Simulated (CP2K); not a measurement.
**NEXAFS of methylpyrazine from linear-response TDDFT**

Aim: the absorption lines of gas-phase methylpyrazine (C K edge), atom by atom, and how they depend on functional, basis and the core-level correction.

Main program and level: CP2K 2026.2; linear-response TDDFT with core-valence separation, all-electron GAPW.

Report form: the programs' logs are mostly left out.

## Step 1: Starting point

Bond lengths: C1–C2 1.496 Å, C2–C3 1.392 Å, C3–N4 1.354 Å, N4–C5 1.351 Å, C5–C6 1.384 Å, C2–N7 1.356 Å, C6–N7 1.353 Å, C1–H8 1.094 Å, C1–H9 1.094 Å, C1–H10 1.095 Å, C3–H11 1.085 Å, C5–H12 1.084 Å, C6–H13 1.084 Å. Angles: C1–C2–C3 120.6°, C1–C2–N7 118.0°, C3–C2–N7 121.3°, C2–C1–H8 110.2°, C2–C1–H9 110.2°, C2–C1–H10 110.8°, H8–C1–H9 109.2°, H8–C1–H10 108.1°, H9–C1–H10 108.1°, C2–C3–N4 123.0°, C2–C3–H11 121.6°, N4–C3–H11 115.4°, C3–N4–C5 115.1°, N4–C5–C6 122.4°.

## Step 2: Relaxing the start structure

The start structure is a rough guess, built from the bonding pattern.

run.inp

```
&GLOBAL
  PROJECT mol
  RUN_TYPE GEO_OPT
  PRINT_LEVEL LOW
  PREFERRED_DIAG_LIBRARY SCALAPACK
&END GLOBAL
&MOTION
  &GEO_OPT
    OPTIMIZER BFGS
    MAX_ITER 60
    MAX_FORCE 6.0E-4
    MAX_DR 6.0E-3
    RMS_DR 3.0E-3
  &END GEO_OPT
&END MOTION
&FORCE_EVAL
  &DFT
    BASIS_SET_FILE_NAME BASIS_MOLOPT_UZH
    POTENTIAL_FILE_NAME POTENTIAL_UZH
    CHARGE 0
    &MGRID
      CUTOFF 320
      REL_CUTOFF 40
    &END MGRID
    &SCF
      EPS_SCF 1.0E-6
      MAX_SCF 60
    &END SCF
    &XC
      &XC_FUNCTIONAL PBE
      &END XC_FUNCTIONAL
    &END XC
  &END DFT
  &SUBSYS
    &CELL
      ABC 13 13 13
      PERIODIC XYZ
    &END CELL
    &TOPOLOGY
      &CENTER_COORDINATES
      &END CENTER_COORDINATES
    &END TOPOLOGY
    &COORD
      C     1.988000   -0.511200   -0.245200
      C     0.545400   -0.153000   -0.078500
      C     0.163900    0.871900    0.782100
      N    -1.127100    1.235100    0.968800
      C    -2.030800    0.527900    0.255400
      C    -1.662100   -0.493100   -0.603000
      N    -0.372000   -0.855300   -0.788900
      H     2.413400   -0.825400    0.712900
      H     2.550300    0.348000   -0.623800
      H     2.105000   -1.335200   -0.956500
      H     0.893800    1.436500    1.352500
      H    -3.069200    0.805700    0.393000
      H    -2.398600   -1.051700   -1.168800
    &END COORD
    &KIND C
      BASIS_SET TZV2P-MOLOPT-PBE-GTH-q4
      POTENTIAL GTH-PBE-q4
    &END KIND
    &KIND N
      BASIS_SET TZV2P-MOLOPT-PBE-GTH-q5
      POTENTIAL GTH-PBE-q5
    &END KIND
    &KIND H
      BASIS_SET TZV2P-MOLOPT-PBE-GTH-q1
      POTENTIAL GTH-PBE-q1
    &END KIND
  &END SUBSYS
&END FORCE_EVAL
```

Command:

```
$ OMP_NUM_THREADS=2 cp2k.psmp -i run.inp -o run.out
```

The job ended after 5 min (2 threads of Arm Neoverse V1, shared host; peak memory 1.2 GiB; 8.5 min of CPU time).

The optimisation converged. Bond lengths (Å): C1–C2 1.504, C2–C3 1.409, C2–N7 1.347, C3–N4 1.340, N4–C5 1.346, C5–C6 1.396, C6–N7 1.345, C–H 1.092 to 1.100.

## Step 3: C K edge, PBEh(45%), aug-cc-pVDZ

One atom of each bonding pattern is excited: C1 (bonded to C and 3 H), C2 (bonded to 2 C and N), C3 (bonded to C, N and H), C5 (bonded to C, N and H) and C6 (bonded to C, N and H).

run.inp

```
&GLOBAL
  PROJECT mol
  RUN_TYPE ENERGY
  PRINT_LEVEL LOW
  PREFERRED_DIAG_LIBRARY SCALAPACK
&END GLOBAL
&FORCE_EVAL
  &DFT
    BASIS_SET_FILE_NAME EMSL_BASIS_SETS
    POTENTIAL_FILE_NAME POTENTIAL
    AUTO_BASIS RI_XAS MEDIUM
    CHARGE 0
    &MGRID
      CUTOFF 300
      REL_CUTOFF 50
      NGRIDS 5
    &END MGRID
    &QS
      METHOD GAPW
    &END QS
    &POISSON
      PERIODIC NONE
      PSOLVER WAVELET
    &END POISSON
    &SCF
      SCF_GUESS ATOMIC
      EPS_SCF 1.0E-07
      MAX_SCF 60
    &END SCF
    &XC
      &XC_FUNCTIONAL
        &HYB_GGA_XC_PBEH
          _BETA 0.45
        &END HYB_GGA_XC_PBEH
      &END XC_FUNCTIONAL
      &HF
        FRACTION 0.45
        &MEMORY
          MAX_MEMORY 4800
        &END MEMORY
      &END HF
    &END XC
    &XAS_TDP
      &DONOR_STATES
        DEFINE_EXCITED BY_INDEX
        ATOM_LIST 1 2 3 5 6
        STATE_TYPES 1s 1s 1s 1s 1s
        N_SEARCH 7
        LOCALIZE
      &END DONOR_STATES
      TAMM_DANCOFF T
      N_EXCITED 30
      GRID C 150 200
      &KERNEL
        RI_REGION 3
        &XC_FUNCTIONAL
          &HYB_GGA_XC_PBEH
            _BETA 0.45
          &END HYB_GGA_XC_PBEH
        &END XC_FUNCTIONAL
        &EXACT_EXCHANGE
          FRACTION 0.45
        &END EXACT_EXCHANGE
      &END KERNEL
    &END XAS_TDP
    &LOCALIZE
    &END LOCALIZE
  &END DFT
  &SUBSYS
    &CELL
      ABC 14 14 14
      PERIODIC NONE
    &END CELL
    &TOPOLOGY
      &CENTER_COORDINATES
      &END CENTER_COORDINATES
    &END TOPOLOGY
    &COORD
      C     2.001406   -0.489012   -0.251422
      C     0.548146   -0.144367   -0.077426
      C     0.129878    0.868928    0.808110
      N    -1.154330    1.205199    0.988423
      C    -2.043777    0.503820    0.261050
      C    -1.644265   -0.502215   -0.620082
      N    -0.353755   -0.838143   -0.798704
      H     2.454322   -0.793455    0.703126
      H     2.572685    0.375048   -0.620385
      H     2.101830   -1.310698   -0.968567
      H     0.866395    1.428779    1.391597
      H    -3.098541    0.756478    0.388653
      H    -2.379994   -1.060361   -1.204373
    &END COORD
    &KIND C
      BASIS_SET aug-cc-pVDZ
      POTENTIAL ALL
    &END KIND
    &KIND N
      BASIS_SET aug-cc-pVDZ
      POTENTIAL ALL
    &END KIND
    &KIND H
      BASIS_SET aug-cc-pVDZ
      POTENTIAL ALL
    &END KIND
  &END SUBSYS
&END FORCE_EVAL
```

Run time: 2.1 min. Hardware: 2 threads; peak memory 2.6 GiB.

215 basis functions. The leading line of an atom is its first one with 35 % of the strongest within 2.5 eV of its lowest line over the strength cut. The first lines with a strength over 0.0015, states within 0.01 eV together:

```tsv
atom	energy (eV)	states	strength, one atom
C1 (bonded to C and 3 H)	283.38	1	0.0033
	283.93	1	0.0066
	284.85	1	0.0195
	284.93	1	0.0182
	285.60	1	0.0045
	286.16	1	0.0016
	286.38	1	0.0053
C2 (bonded to 2 C and N)	281.86	1	0.0561
	283.60	1	0.0029
	286.81	1	0.0018
	287.22	1	0.0026
	287.36	1	0.0038
	288.11	1	0.0033
	288.15	1	0.0020
C3 (bonded to C, N and H)	281.52	1	0.0497
	283.45	1	0.0038
	285.32	1	0.0115
	286.27	1	0.0058
	286.61	1	0.0027
	287.69	1	0.0020
	287.76	1	0.0032
C5 (bonded to C, N and H)	281.69	1	0.0515
	283.22	1	0.0034
	285.24	1	0.0119
	286.22	1	0.0023
	286.82	1	0.0017
	286.87	1	0.0018
	287.21	1	0.0049
C6 (bonded to C, N and H)	281.60	1	0.0524
	283.45	1	0.0032
	285.30	1	0.0124
	286.25	1	0.0023
	286.77	1	0.0046
	287.82	1	0.0079
	288.03	1	0.0026
```

On this uncorrected scale the thresholds (GW2X ionisation energy less its shift, from the run below) lie at C1 286.0, C2 287.6, C3 287.2, C5 287.2 and C6 287.3 eV; lines above them are discretised continuum.

Broadened with Gaussians of full width 0.5 eV, alike atoms added (oscillator strength per eV; rows of zeros left out):

```tsv
E (eV)	sum	C1	C2	C3
281.00	0.007	0.000	0.000	0.005
281.25	0.080	0.000	0.002	0.041
281.50	0.271	0.000	0.026	0.092
281.75	0.314	0.000	0.093	0.053
282.00	0.142	0.000	0.083	0.008
282.25	0.023	0.000	0.019	0.000
282.50	0.001	0.000	0.001	0.000
282.75	0.001	0.000	0.000	0.000
283.00	0.006	0.001	0.000	0.001
283.25	0.021	0.005	0.001	0.005
283.50	0.027	0.007	0.005	0.007
283.75	0.019	0.010	0.004	0.003
284.00	0.013	0.012	0.001	0.000
284.25	0.005	0.005	0.000	0.000
284.50	0.015	0.015	0.000	0.000
284.75	0.060	0.057	0.000	0.001
285.00	0.089	0.062	0.000	0.007
285.25	0.086	0.021	0.000	0.020
285.50	0.051	0.010	0.000	0.015
285.75	0.016	0.008	0.000	0.004
286.00	0.017	0.006	0.000	0.005
286.25	0.039	0.015	0.000	0.013
286.50	0.048	0.021	0.002	0.012
286.75	0.057	0.023	0.006	0.008
287.00	0.078	0.042	0.008	0.005
287.25	0.086	0.051	0.012	0.004
287.50	0.073	0.039	0.008	0.007
287.75	0.075	0.022	0.004	0.016
288.00	0.082	0.012	0.010	0.029
288.25	0.082	0.017	0.016	0.030
288.50	0.082	0.019	0.025	0.011
288.75	0.074	0.017	0.030	0.005
289.00	0.057	0.018	0.019	0.005
289.25	0.044	0.015	0.011	0.003
289.50	0.050	0.014	0.012	0.004
```

## Step 4: GW2X correction, C K edge

Changed: GW2X switched on. The orbitals of the earlier run with this functional and basis are copied in, so most of the SCF is skipped.

Changes to run.inp since step 3:

```diff
@@ -25,3 +25,3 @@
     &SCF
-      SCF_GUESS ATOMIC
+      SCF_GUESS RESTART
       EPS_SCF 1.0E-07
@@ -64,2 +64,4 @@
       &END KERNEL
+      &GW2X
+      &END GW2X
     &END XAS_TDP
```

It took 56 s on 2 threads; peak memory 2.8 GiB.

The closing ENERGY line (-301.741 Ha) differs from the SCF total energy (-303.340 Ha); it is printed after the GW2X step and isn't used here.

Against PBEh(45%) in aug-cc-pVDZ, the leading lines move by +6.34 eV (C1, to 291.19), +5.40 eV (C2, to 287.26), +5.67 eV (C3, to 287.19), +5.67 eV (C5, to 287.36) and +5.69 eV (C6, to 287.29).

```tsv
atom	GW2X shift (eV)	core ionisation energy (eV)	leading line (eV)	term value (eV)
C1	6.35	292.39	291.19	1.20
C2	5.40	292.96	287.26	5.70
C3	5.66	292.89	287.19	5.70
C5	5.67	292.86	287.36	5.50
C6	5.69	292.95	287.29	5.66
```

## Step 5: Another functional, C K edge

Changed: functional from PBEh(45%) to PBE0.

Changes to run.inp since step 3:

```diff
@@ -32,3 +32,2 @@
         &HYB_GGA_XC_PBEH
-          _BETA 0.45
         &END HYB_GGA_XC_PBEH
@@ -36,3 +35,3 @@
       &HF
-        FRACTION 0.45
+        FRACTION 0.25
         &MEMORY
@@ -57,3 +56,2 @@
           &HYB_GGA_XC_PBEH
-            _BETA 0.45
           &END HYB_GGA_XC_PBEH
@@ -61,3 +59,3 @@
         &EXACT_EXCHANGE
-          FRACTION 0.45
+          FRACTION 0.25
         &END EXACT_EXCHANGE
```

Wall time 2.2 min (2 threads); peak memory 2.6 GiB; 3.9 min of CPU time.

Against PBEh(45%) in aug-cc-pVDZ, the leading lines move by -5.56 eV (C2, to 276.30), -5.65 eV (C3, to 275.87), -5.67 eV (C5, to 276.02) and -5.63 eV (C6, to 275.97); the strength of C2's goes from 0.0561 to 0.0341. For C1 the rule picks another line of the list in the two runs, so no shift is given. The next line of C2 over the strength cut lies 0.75 eV higher, against 1.74.

## Step 6: Another basis, C K edge

Changed: basis from aug-cc-pVDZ to 6-31G*.

Changes to run.inp since step 3:

```diff
@@ -93,3 +93,3 @@
     &KIND C
-      BASIS_SET aug-cc-pVDZ
+      BASIS_SET 6-31G*
       POTENTIAL ALL
@@ -97,3 +97,3 @@
     &KIND N
-      BASIS_SET aug-cc-pVDZ
+      BASIS_SET 6-31G*
       POTENTIAL ALL
@@ -101,3 +101,3 @@
     &KIND H
-      BASIS_SET aug-cc-pVDZ
+      BASIS_SET 6-31G*
       POTENTIAL ALL
```

The job ended after 54 s (2 threads; peak memory 1.5 GiB).

Against PBEh(45%) in aug-cc-pVDZ, the leading lines move by +0.01 eV (C2, to 281.87), +0.01 eV (C3, to 281.53), -0.01 eV (C5, to 281.68) and 0.00 eV (C6, to 281.60). For C1 the rule picks another line of the list in the two runs, so no shift is given. The next line of C2 over the strength cut lies 1.80 eV higher, against 1.74.

```tsv
atom	energy (eV)	states	strength, one atom
C1 (bonded to C and 3 H)	283.45	1	0.0023
	285.48	1	0.0245
	285.75	1	0.0346
	286.01	1	0.0441
C2 (bonded to 2 C and N)	281.87	1	0.0556
	283.67	1	0.0026
	288.41	1	0.0166
	288.67	1	0.0055
C3 (bonded to C, N and H)	281.53	1	0.0500
	283.45	1	0.0033
	286.81	1	0.0348
	288.42	1	0.0065
C5 (bonded to C, N and H)	281.68	1	0.0514
	283.28	1	0.0028
	286.74	1	0.0329
	288.26	1	0.0081
C6 (bonded to C, N and H)	281.60	1	0.0522
	283.47	1	0.0027
	286.77	1	0.0337
	288.26	1	0.0086
```

## Step 7: Full TDDFT, C K edge

Changed: the Tamm–Dancoff approximation dropped. The orbitals of the earlier run with this functional and basis are copied in, so most of the SCF is skipped.

Changes to run.inp since step 3:

```diff
@@ -25,3 +25,3 @@
     &SCF
-      SCF_GUESS ATOMIC
+      SCF_GUESS RESTART
       EPS_SCF 1.0E-07
@@ -50,3 +50,3 @@
       &END DONOR_STATES
-      TAMM_DANCOFF T
+      TAMM_DANCOFF F
       N_EXCITED 30
```

It took 52 s on 2 threads; peak memory 2.6 GiB; 94 s of CPU time.

Against PBEh(45%) in aug-cc-pVDZ, the leading lines move by 0.00 eV (C1, to 284.85), -0.01 eV (C2, to 281.85), 0.00 eV (C3, to 281.52), 0.00 eV (C5, to 281.69) and 0.00 eV (C6, to 281.60).

## Step 8: Scalar relativity, C K edge

Changed: relativity from none to ZORA.

Changes to run.inp since step 3:

```diff
@@ -29,2 +29,7 @@
     &END SCF
+    &RELATIVISTIC
+      METHOD ZORA
+      ZORA_TYPE MP
+      TRANSFORMATION ATOM
+    &END RELATIVISTIC
     &XC
```

Elapsed: 2.1 min, on 2 threads; peak memory 2.7 GiB; 3.7 min of CPU time.

Against PBEh(45%) in aug-cc-pVDZ, the leading lines move by +0.29 eV (C1, to 285.14), +0.30 eV (C2, to 282.16), +0.27 eV (C3, to 281.79), +0.30 eV (C5, to 281.99) and +0.28 eV (C6, to 281.88).

## Step 9: The C K edge level by level

```tsv
level	exact exchange (%)	C1 (eV)	C2 (eV)	C3 (eV)	C5 (eV)	C6 (eV)
PBE0	25	277.46	276.30	275.87	276.02	275.97
PBEh(45%)	45	284.85*	281.86	281.52	281.69	281.60
PBEh(45%) + GW2X	45	291.19*	287.26	287.19	287.36	287.29
```

Leading lines; a star marks one with a weaker line over the strength cut below it.

## Step 10: Outcome

```yaml
c_1s_ionisation_energy_pbeh_45_gw2x: C1 292.39, C2 292.96, C3 292.89, C5 292.86 and C6 292.95 eV
c_k_edge_leading_lines_pbeh_45_gw2x: C1 291.19 eV, C2 287.26 eV, C3 287.19 eV, C5 287.36 eV and C6 287.29 eV
```

What this shows: ZORA raises the C K line by 0.29 eV in this basis. At PBEh(45%) + GW2X the leading lines run from C3 (bonded to C, N and H) to C1 (bonded to C and 3 H) over 4.00 eV. Lines are vertical, at one geometry, with no vibrational structure. GW2X ionisation energies and lines can be off by 1 to 2 eV either way, and a good line position may hide errors that cancel. These values hold no scalar relativity, about 0.1 eV for C 1s. Rydberg lines, and the discretised continuum above threshold, depend on the basis and the box.

[Logs are printed without paths, hosts, clocks, repeated set-up lines and the standing remarks that a program may print on its own settings, such as how far it seeks lower states.]

[Hosts, paths, dates, database ids (printed as entryN), source tags and the programs' standing remarks are cut or masked in the printed files.]
